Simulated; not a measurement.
## Ag(100) / 4 layers LiH / Ag(100): current against voltage

Aim: the current through Ag(100) / 4 layers LiH / Ag(100) against voltage, with the density solved under bias.

Main program and level: unnamed code; plane-wave DFT, PBE+D3(BJ), PAW files; relaxation of a short slab with its lowest layers held; PAW set soft_1, in the first sound run; inputs show where later runs differ.

**1. The starting structure**

The cell holds 16 atoms: 8 Ag, 4 H and 4 Li. Its edges and angles: a = 2.889 Å, b = 2.889 Å, c = 39.178 Å, α = 90.0°, β = 90.0°, γ = 90.0°. It derives from LiH and Ag. Vacuum lies along c.

**2. Relaxation of a short slab**

The distances at the junction aren't known in advance. A short slab of four layers a side finds them cheaply; its lowest layers are held. D3(BJ) dispersion is added in case the barrier binds weakly; it also acts between the metal's atoms, where it tends to overbind.

Input file input.yaml:

```yaml
crystal:
  lattice:
    - [2.8893797293, 0.0, 0.0]
    - [0.0, 2.8893797293, 0.0]
    - [0.0, 0.0, 39.178303759]
  atoms:
    - { symbol: Ag, position: [0.5, 0.5, 0.153145987] }
    - { symbol: Ag, position: [0.0, 0.0, 0.2052947481] }
    - { symbol: Ag, position: [0.5, 0.5, 0.2574435091] }
    - { symbol: Ag, position: [0.0, 0.0, 0.3095922701] }
    - { symbol: H, position: [0.0, 0.0, 0.3836128305] }
    - { symbol: Li, position: [0.5, 0.5, 0.3836128305] }
    - { symbol: H, position: [0.5, 0.5, 0.4356799457] }
    - { symbol: Li, position: [0.0, 0.0, 0.4356799457] }
    - { symbol: H, position: [0.0, 0.0, 0.4877470608] }
    - { symbol: Li, position: [0.5, 0.5, 0.4877470608] }
    - { symbol: H, position: [0.5, 0.5, 0.539814176] }
    - { symbol: Li, position: [0.0, 0.0, 0.539814176] }
    - { symbol: Ag, position: [0.5, 0.5, 0.6138347364] }
    - { symbol: Ag, position: [0.0, 0.0, 0.6659834974] }
    - { symbol: Ag, position: [0.5, 0.5, 0.7181322584] }
    - { symbol: Ag, position: [0.0, 0.0, 0.7702810194] }
kpoints:
  mp_grid: { grid: [9, 9, 1] }
hamiltonian:
  xc: pbe
  dispersion: d3bj
  pseudopotentials: { kind: paw, paw: { folder: soft_1 } }
scf:
  occupations: { method: fermi_dirac, width: 0.1 }
relax:
  f_tol: 0.03
  max_steps: 80
  constraints: [{ sites: [0, 1] }]
output:
  write_potential: true
  write_density: true
  volumetric_format: npy
```

Command:

```bash
$ dft run input.yaml --threads 4 --pin off --max-ram 15360MiB --backend cpu --events-out ev --progress --plain --runs-dir out
```

Numbers of over 12 decimals in the logs are rounded to 6 here.

Log:

```text
Warning: crystal.symmetry: narrowed to the stabiliser of the relax constraints — unitary ops 16 → 8; lowered at sites 0, 1, 14, 15 (the operations that carried what is held of a site onto what its image site leaves free; the constrained walk keeps no symmetry that its constraints do not admit)
Engine: dft, x86_64-unknown-linux-gnu
Pseudopotentials: kind: paw
Pseudopotential: Ag, paw, valence charge 19, recommended cutoff 420 eV (normal), soft_1/Ag.paw
Pseudopotential: H, paw, valence charge 1, recommended cutoff 420 eV (normal), soft_1/H.paw
Pseudopotential: Li, paw, valence charge 3, recommended cutoff 420 eV (normal), soft_1/Li.paw
Functional definition: PBE
  parameter kappa = 0.804
  parameter beta = 0.066725
  exchange = pbe_x(kappa = kappa, mu = beta*pi^2/3)
  correlation = pbe_c(beta = beta)
Crystal: 16 atoms, lattice volume = 327.081 Å³
Basis set: ecut = 420 eV, 6375 PW (Γ), exchange–correlation on 40×40×540 points (8 copies of the dense FFT grid, shifted against one another)
Bands: 101, of which v1, the nominal top of the filled ones, is band 84 counted from 1 (83 counted from 0)
Symmetry: 8 space group operations
k-points: 15 of 81
Non-local potential: Ag, projectors of the file, l = 0: 3, l = 1: 2, l = 2: 2, l = 3: 1
Non-local potential: H, projectors of the file, l = 0: 2, l = 1: 1
Non-local potential: Li, projectors of the file, l = 0: 3, l = 1: 2, l = 2: 1
PAW form: soft (Blöchl's): semilocal exchange-correlation on the pseudo side does not see the compensation charge
PAW one-centre angular grid: Ag, 590 points (default); XC on 64 Gauss nodes
PAW one-centre angular grid: H, 110 points (default); XC on 64 Gauss nodes
PAW one-centre angular grid: Li, 110 points (default); XC on 96 Gauss nodes
Initial density: superposition of atomic densities (neutral atoms: chi_scale 0, normalization atom)
Initial wavefunctions: pseudopotential atomic-orbital guess
Functional: x = pbe(κ = 0.804, μ = 0.219515), c = pbe(β = 0.066725)
SCF iter   1: F=—  HF=-61619.689534 eV  |F-HF|=—  |Δ(HF+E_count)|=         —  Δρ=6.15e-2  dr2=1.58e2  ethr=3.10e-3  ⟨swp⟩=8.5  Hψ=6550  notcnv=0  defer=26
preconditioner: auto → LDOS  [metal: Δε(μ)=0.025 eV  Ē_g=6.952 eV  σ=0.100 eV  W_gap=0.06  n_scr=82 (ndim 8)  ℏωp=20.1 eV  f_vac=0.306  D(μ)=6.06/eV (n_scr^D=22)  β→1.0]
SCF iter   2: F=—  HF=-61617.067600 eV  |F-HF|=—  |Δ(HF+E_count)|=    2.62e0  Δρ=5.23e-2  dr2=2.68e1  ethr=3.10e-3  ⟨swp⟩=2.9  Hψ=3325  notcnv=0  defer=62
SCF iter   3: F=—  HF=-61614.712415 eV  |F-HF|=—  |Δ(HF+E_count)|=    2.36e0  Δρ=2.45e-2  dr2=9.65e0  ethr=3.10e-3  ⟨swp⟩=2.1  Hψ=3183  notcnv=0  defer=74
SCF iter   4: F=—  HF=-61614.009435 eV  |F-HF|=—  |Δ(HF+E_count)|=   7.03e-1  Δρ=4.74e-3  dr2=2.53e0  ethr=3.10e-3  ⟨swp⟩=2.7  Hψ=2575  notcnv=0  defer=71
SCF iter   5: F=—  HF=-61613.773945 eV  |F-HF|=—  |Δ(HF+E_count)|=   2.35e-1  Δρ=4.29e-3  dr2=7.44e-1  ethr=1.51e-3  ⟨swp⟩=2.5  Hψ=1892  notcnv=0  defer=78
SCF iter   6: F=—  HF=-61613.698659 eV  |F-HF|=—  |Δ(HF+E_count)|=   7.53e-2  Δρ=3.94e-3  dr2=1.70e-1  ethr=4.43e-4  ⟨swp⟩=2.9  Hψ=2477  notcnv=0  defer=90
SCF iter   7: F=—  HF=-61613.679741 eV  |F-HF|=—  |Δ(HF+E_count)|=   1.89e-2  Δρ=1.07e-3  dr2=2.80e-2  ethr=1.01e-4  ⟨swp⟩=2.0  Hψ=2213  notcnv=0  defer=89
SCF iter   8: F=—  HF=-61613.677042 eV  |F-HF|=—  |Δ(HF+E_count)|=   2.70e-3  Δρ=3.63e-4  dr2=2.83e-3  ethr=1.67e-5  ⟨swp⟩=1.9  Hψ=1970  notcnv=0  defer=89
SCF iter   9: F=—  HF=-61613.676695 eV  |F-HF|=—  |Δ(HF+E_count)|=   3.47e-4  Δρ=1.00e-4  dr2=9.81e-5  ethr=1.68e-6  ⟨swp⟩=1.9  Hψ=2001  notcnv=0  defer=90
SCF iter  10: F=-61613.676698 eV  HF=-61613.676704 eV  |F-HF|=6.30e-6  |Δ(HF+E_count)|=   9.44e-6  Δρ=4.34e-5  dr2=1.37e-5  ethr=1.34e-8  ⟨swp⟩=11.5  Hψ=13591  notcnv=0
SCF 1 converged in 10 iterations: F = -61613.676698 eV  dr2 = 1.37e-5
  greatest PAW one-centre occupation: 1.001 electrons in one spin orbital (limit 2), on the Ag atom at site 13 (counted from 0), in its partial waves of l = 0
relax step   1: F+E_penalty+E_count = -61613.67669808 eV  Δ(F+E_penalty+E_count) = +0.000e0 eV  max|allowed force component| = 3.357e-1 eV/Å  Δτ_max = 0.0000 Å  (10 SCF iters, dr2 threshold 2.25e-5 eV, accepted)
Initial density: handed on by an earlier stage of this run
Initial wavefunctions: those handed on with the density
iter 1 solved again at ethr=6.53e-5 eV; its pass at ethr=3.10e-3 eV (dr2=1.10e-1 eV) is discarded
SCF iter   1: F=—  HF=-61613.821753 eV  |F-HF|=—  |Δ(HF+E_count)|=         —  Δρ=4.73e-3  dr2=1.19e-1  ethr=6.53e-5  ⟨swp⟩=1.3  Hψ=5358  notcnv=0  defer=97
preconditioner: auto → LDOS  [metal: Δε(μ)=0.095 eV  Ē_g=8.650 eV  σ=0.100 eV  W_gap=0.23  n_scr=82 (ndim 8)  ℏωp=20.1 eV  f_vac=0.307  D(μ)=2.13/eV (n_scr^D=12)  β→1.0]
SCF iter   2: F=—  HF=-61613.806552 eV  |F-HF|=—  |Δ(HF+E_count)|=   1.52e-2  Δρ=3.42e-3  dr2=6.61e-2  ethr=6.53e-5  ⟨swp⟩=2.1  Hψ=2710  notcnv=0  defer=97
SCF iter   3: F=—  HF=-61613.791595 eV  |F-HF|=—  |Δ(HF+E_count)|=   1.50e-2  Δρ=6.54e-4  dr2=1.84e-3  ethr=3.94e-5  ⟨swp⟩=2.0  Hψ=2511  notcnv=0  defer=97
SCF iter   4: F=—  HF=-61613.791455 eV  |F-HF|=—  |Δ(HF+E_count)|=   1.40e-4  Δρ=5.44e-4  dr2=9.76e-4  ethr=1.09e-6  ⟨swp⟩=2.7  Hψ=2761  notcnv=0  defer=97
SCF iter   5: F=—  HF=-61613.791225 eV  |F-HF|=—  |Δ(HF+E_count)|=   2.30e-4  Δρ=1.23e-4  dr2=1.05e-4  ethr=5.81e-7  ⟨swp⟩=2.0  Hψ=2098  notcnv=0  defer=97
SCF iter   6: F=—  HF=-61613.791214 eV  |F-HF|=—  |Δ(HF+E_count)|=   1.06e-5  Δρ=4.44e-5  dr2=1.21e-5  ethr=6.27e-8  ⟨swp⟩=2.0  Hψ=2120  notcnv=0  defer=97
SCF iter   7: F=-61613.791212 eV  HF=-61613.791213 eV  |F-HF|=7.57e-7  |Δ(HF+E_count)|=   1.10e-6  Δρ=1.12e-5  dr2=9.80e-7  ethr=4.19e-9  ⟨swp⟩=10.5  Hψ=11415  notcnv=0
SCF 2 converged in 7 iterations: F = -61613.791212 eV  dr2 = 9.80e-7
  Residual-converged pass: ⟨swp⟩=1.0  Hψ=1575  notcnv=0  max |occ|·‖R‖ = 7.0e-9 eV (tolerance 1.0e-8 eV)  dr2=9.80e-7  dr2_onsite=3.12e-8  max |Δocc| = 1.2e-11
  greatest PAW one-centre occupation: 1.001 electrons in one spin orbital (limit 2), on the Ag atom at site 14 (counted from 0), in its partial waves of l = 0
relax step   2: F+E_penalty+E_count = -61613.79121225 eV  Δ(F+E_penalty+E_count) = -1.145e-1 eV  max|allowed force component| = 1.613e-1 eV/Å  Δτ_max = 0.1947 Å  (7 SCF iters, dr2 threshold 7.04e-6 eV, accepted)
SCF iter   1: F=—  HF=-61613.950613 eV  |F-HF|=—  |Δ(HF+E_count)|=         —  Δρ=6.09e-3  dr2=2.42e-1  ethr=9.99e-4  ⟨swp⟩=6.5  Hψ=4037  notcnv=0  defer=90
preconditioner: auto → LDOS  [metal: Δε(μ)=0.056 eV  Ē_g=8.600 eV  σ=0.100 eV  W_gap=0.14  n_scr=82 (ndim 8)  ℏωp=20.1 eV  f_vac=0.310  D(μ)=2.18/eV (n_scr^D=12)  β→1.0]
[...]
relax step   4: F+E_penalty+E_count = -61613.98727276 eV  Δ(F+E_penalty+E_count) = -9.362e-2 eV  max|allowed force component| = 1.430e-1 eV/Å  Δτ_max = 0.1951 Å  (7 SCF iters, dr2 threshold 4.17e-6 eV, accepted)
relax step   5: F+E_penalty+E_count = -61614.05203182 eV  Δ(F+E_penalty+E_count) = -6.476e-2 eV  max|allowed force component| = 1.569e-1 eV/Å  Δτ_max = 0.1950 Å  (7 SCF iters, dr2 threshold 1.42e-5 eV, accepted)
relax step   6: F+E_penalty+E_count = -61614.09759531 eV  Δ(F+E_penalty+E_count) = -4.556e-2 eV  max|allowed force component| = 2.120e-1 eV/Å  Δτ_max = 0.1955 Å  (7 SCF iters, dr2 threshold 2.46e-5 eV, accepted)
relax step   7: F+E_penalty+E_count = -61614.16838349 eV  Δ(F+E_penalty+E_count) = -7.079e-2 eV  max|allowed force component| = 1.400e-1 eV/Å  Δτ_max = 0.2000 Å  (7 SCF iters, dr2 threshold 4.50e-5 eV, accepted)
relax step   8: F+E_penalty+E_count = -61614.21668951 eV  Δ(F+E_penalty+E_count) = -4.831e-2 eV  max|allowed force component| = 8.884e-2 eV/Å  Δτ_max = 0.1927 Å  (8 SCF iters, dr2 threshold 8.54e-6 eV, accepted)
relax step   9: F+E_penalty+E_count = -61614.27410712 eV  Δ(F+E_penalty+E_count) = -5.742e-2 eV  max|allowed force component| = 8.324e-2 eV/Å  Δτ_max = 0.1970 Å  (8 SCF iters, dr2 threshold 3.18e-6 eV, accepted)
relax step  10: F+E_penalty+E_count = -61614.32735502 eV  Δ(F+E_penalty+E_count) = -5.325e-2 eV  max|allowed force component| = 4.473e-2 eV/Å  Δτ_max = 0.1945 Å  (8 SCF iters, dr2 threshold 2.79e-6 eV, accepted)
relax step  11: F+E_penalty+E_count = -61614.37188952 eV  Δ(F+E_penalty+E_count) = -4.453e-2 eV  max|allowed force component| = 4.566e-2 eV/Å  Δτ_max = 0.1959 Å  (9 SCF iters, accepted)
relax step  12: F+E_penalty+E_count = -61614.40349224 eV  Δ(F+E_penalty+E_count) = -3.160e-2 eV  max|allowed force component| = 7.518e-2 eV/Å  Δτ_max = 0.1950 Å  (9 SCF iters, accepted)
relax step  13: F+E_penalty+E_count = -61614.41944627 eV  Δ(F+E_penalty+E_count) = -1.595e-2 eV  max|allowed force component| = 1.277e-1 eV/Å  Δτ_max = 0.1929 Å  (8 SCF iters, dr2 threshold 5.65e-6 eV, accepted)
relax step  14: F+E_penalty+E_count = -61614.42728524 eV  Δ(F+E_penalty+E_count) = -7.839e-3 eV  max|allowed force component| = 1.250e-1 eV/Å  Δτ_max = 0.1942 Å  (7 SCF iters, dr2 threshold 1.63e-5 eV, accepted)
relax step  15: F+E_penalty+E_count = -61614.42821933 eV  Δ(F+E_penalty+E_count) = -9.341e-4 eV  max|allowed force component| = 6.370e-2 eV/Å  Δτ_max = 0.0675 Å  (7 SCF iters, dr2 threshold 1.50e-5 eV, accepted)
relax step  16: F+E_penalty+E_count = -61614.42960000 eV  Δ(F+E_penalty+E_count) = -1.381e-3 eV  max|allowed force component| = 1.201e-2 eV/Å  Δτ_max = 0.0180 Å  (6 SCF iters, dr2 threshold 1.05e-6 eV, accepted)
iter 1 solved again at ethr=3.95e-10 eV; its pass at ethr=3.10e-3 eV (dr2=6.63e-7 eV) is discarded
SCF iter   1: F=—  HF=-61614.429504 eV  |F-HF|=—  |Δ(HF+E_count)|=         —  Δρ=4.99e-6  dr2=6.64e-7  ethr=3.95e-10  ⟨swp⟩=1.0  Hψ=3638  notcnv=0  defer=93
preconditioner: auto → LDOS  [metal: Δε(μ)=0.128 eV  Ē_g=8.750 eV  σ=0.100 eV  W_gap=0.30  n_scr=82 (ndim 8)  ℏωp=20.1 eV  f_vac=0.363  D(μ)=3.54/eV (n_scr^D=16)  β→1.0]
SCF iter   2: F=—  HF=-61614.429601 eV  |F-HF|=—  |Δ(HF+E_count)|=   9.67e-5  Δρ=5.24e-6  dr2=1.05e-7  ethr=3.95e-10  ⟨swp⟩=2.0  Hψ=2219  notcnv=0  defer=93
SCF iter   3: F=-61614.429601 eV  HF=-61614.429601 eV  |F-HF|=4.05e-8  |Δ(HF+E_count)|=   9.84e-9  Δρ=3.70e-6  dr2=5.20e-8  ethr=5.95e-11  ⟨swp⟩=9.4  Hψ=10008  notcnv=0
SCF 17 converged in 3 iterations: F = -61614.429601 eV  dr2 = 5.20e-8
relax step  17: F+E_penalty+E_count = -61614.42960052 eV  Δ(F+E_penalty+E_count) = -5.123e-7 eV  max|allowed force component| = 1.199e-2 eV/Å  Δτ_max = 0.0000 Å  (3 SCF iters, accepted)
NSCF: frozen V_eff on 15 k-points
the band table was solved once a step of the walk had ended and its energy, with any forces and stress, was formed, with the checks that follow a solve (7715 applications of the Hamiltonian). They found nothing against the state; the energy, forces and stress were not computed again (output.eigenvalues in the input reference)
WARN: The input density's exchange-correlation potential varies sharply where the density is thin. Do not read a vacuum level from v_tot or v_xc, or from such a field of the output density. On a cell that repeats whose density bears no net charge and no dipole along the vacuum's axis use v_es (v_loc + v_h of the components); under efield.dipole_correction with no amplitude use v_es + v_field, which holds any external [...]
SCF converged after 3 iterations
Free energy (F): -61614.429601 eV
Harris-Foulkes:  -61614.429601 eV  (|F-HF|=4.05e-8)
Internal energy: -61614.322501 eV  (E = F + TS)
E sigma→0 (E₀):  -61614.376051 eV
Entropy (-TS):   -0.107099 eV (-6.694 meV/atom)
Fermi energy:    6.231434 eV
--- Per-component energies (eV) ---
  E_band       = -3888.416816
  E_kinetic    = 3863.890249
  E_local      = -243711.853759  (includes V_loc(G=0)·N_el)
  E_nonlocal   = 178.127953
  E_hartree    = 120780.866084
  E_xc         = -1344.853862
  E_vxc        = -1704.042647  (∫ρ·V_xc dr)
  E_paw        = -31743.099847  (= ΣΔE_a)
  E_vpaw       = -4076.309287  (= ΣTr[D̂ρ^β])
  E_aug_tail   = 0.000550  (compensation charges beyond the density's cutoff)
  E_ewald      = 90367.933282
  E_disp       = -5.333150  (pairwise vdW)
  E_smearing   = -0.107099  (= −TS)
  E_closure    = -0.000000  (closes the sum)
  Σ components = -61614.429601   (vs F -61614.429601, Δ=0.00e0)
--- Forces (eV/Å), atoms counted from 1 ---
  atom   1  Ag     0.00000000     0.00000000     0.01140892
  atom   2  Ag    -0.00000000     0.00000000    -0.00842871
  atom   3  Ag     0.00000000     0.00000000    -0.00412021
  atom   4  Ag     0.00000000     0.00000000     0.00041976
  atom   5  H      0.00000000     0.00000000    -0.00253212
  atom   6  Li     0.00000000     0.00000000     0.00199103
  atom   7  H      0.00000000     0.00000000     0.01199304
  atom   8  Li    -0.00000000     0.00000000    -0.01134619
  atom   9  H     -0.00000000     0.00000000    -0.01137115
  atom  10  Li     0.00000000     0.00000000     0.00500904
  atom  11  H     -0.00000000     0.00000000     0.00785147
  atom  12  Li    -0.00000000     0.00000000     0.00110140
  atom  13  Ag     0.00000000     0.00000000     0.00421396
  atom  14  Ag     0.00000000     0.00000000    -0.01040583
  atom  15  Ag     0.00000000     0.00000000     0.00222939
  atom  16  Ag     0.00000000     0.00000000     0.00191171
  max |Σ_I F_I| component: 7.45e-5 eV/Å
--- Band table (eV; the first three rows and the last of 15) ---
  k-point 0: bands = [... 80 lower, 3.1905, 3.1905, 3.1906, 3.1906, 3.9680, 4.3331, 6.2628, 6.7046, ... 13 higher]
  k-point 1: bands = [... 80 lower, 3.0897, 3.1046, 3.2274, 3.2276, 4.3778, 4.6994, 6.5824, 7.0401, ... 13 higher]
  k-point 2: bands = [... 80 lower, 3.2086, 3.2092, 3.2236, 3.4267, 5.1006, 5.3174, 7.4011, 7.7245, ... 13 higher]
  k-point 14: bands = [... 80 lower, 7.1061, 7.2894, 7.3454, 7.8194, 7.9424, 8.5129, 8.6186, 9.0364, ... 13 higher]
--- Relaxed structure (17 steps of the walk, 17 accepted, 0 SCFs on fresh bases) ---
  F+E_penalty+E_count = -61614.42960052 eV   max|allowed force component| = 1.199e-2 eV/Å
  atoms:
    - { symbol: Ag, position: [0.5, 0.5, 0.153146] }
    - { symbol: Ag, position: [0.0, 0.0, 0.205295] }
    - { symbol: Ag, position: [0.5, 0.5, 0.257881] }
    - { symbol: Ag, position: [0, 0.0, 0.309805] }
    - { symbol: H, position: [0, 0.0, 0.359851] }
    - { symbol: Li, position: [0.5, 0.5, 0.358880] }
    - { symbol: H, position: [0.5, 0.5, 0.408229] }
    - { symbol: Li, position: [0, 0.0, 0.408925] }
    - { symbol: H, position: [0, 0.0, 0.457901] }
    - { symbol: Li, position: [0.5, 0.5, 0.457239] }
    - { symbol: H, position: [0.5, 0.5, 0.506236] }
    - { symbol: Li, position: [0, 0.0, 0.507227] }
    - { symbol: Ag, position: [0.5, 0.5, 0.556321] }
    - { symbol: Ag, position: [0, 0.0, 0.608296] }
    - { symbol: Ag, position: [0.5, 0.5, 0.660826] }
    - { symbol: Ag, position: [0, 0.0, 0.712866] }
```

Run time: 2.1 min. Hardware: 4 threads of Intel Xeon Platinum 8488C (Sapphire Rapids), shared host; peak memory 1.2 GiB; 8.2 min of CPU time.

Relaxation path:

```csv
step,energy less that of the first step (eV),largest force component (eV/Å)
1,0.0000,0.3357
2,-0.1145,0.1613
3,-0.2170,0.1344
4,-0.3106,0.1430
5,-0.3753,0.1569
6,-0.4209,0.2120
7,-0.4917,0.1400
8,-0.5400,0.0888
9,-0.5974,0.0832
10,-0.6507,0.0447
11,-0.6952,0.0457
12,-0.7268,0.0752
13,-0.7427,0.1277
14,-0.7506,0.1250
15,-0.7515,0.0637
16,-0.7529,0.0120
17,-0.7529,0.0120
```

The atoms that moved most (Å):

```csv
atom,dx,dy,dz,length
Ag14,0.000,0.000,-2.260,2.260
Ag13,0.000,0.000,-2.253,2.253
Ag16,0.000,0.000,-2.249,2.249
Ag15,0.000,0.000,-2.245,2.245
H11,0.000,0.000,-1.316,1.316
Li12,0.000,0.000,-1.277,1.277
Li10,0.000,0.000,-1.195,1.195
H9,0.000,0.000,-1.169,1.169
```

Numbers from this step:

- free energy: -61614.4296 eV
- energy at zero smearing: -61614.3761 eV
- Fermi energy: 6.231 eV

One spacing between layers goes from 2.90 Å at the start to 1.92 Å. The largest force component on a free atom ends at 0.012 eV/Å, under the tolerance of 0.03, after 17 steps.

[end of part 1 of 2]

[Logs are printed without paths, hosts, clocks, repeated set-up lines and the standing remarks that a program may print on its own settings, such as how far it seeks lower states.]

[Hosts, paths, dates, database ids (printed as entryN), source tags and the programs' standing remarks are cut or masked in the printed files.]
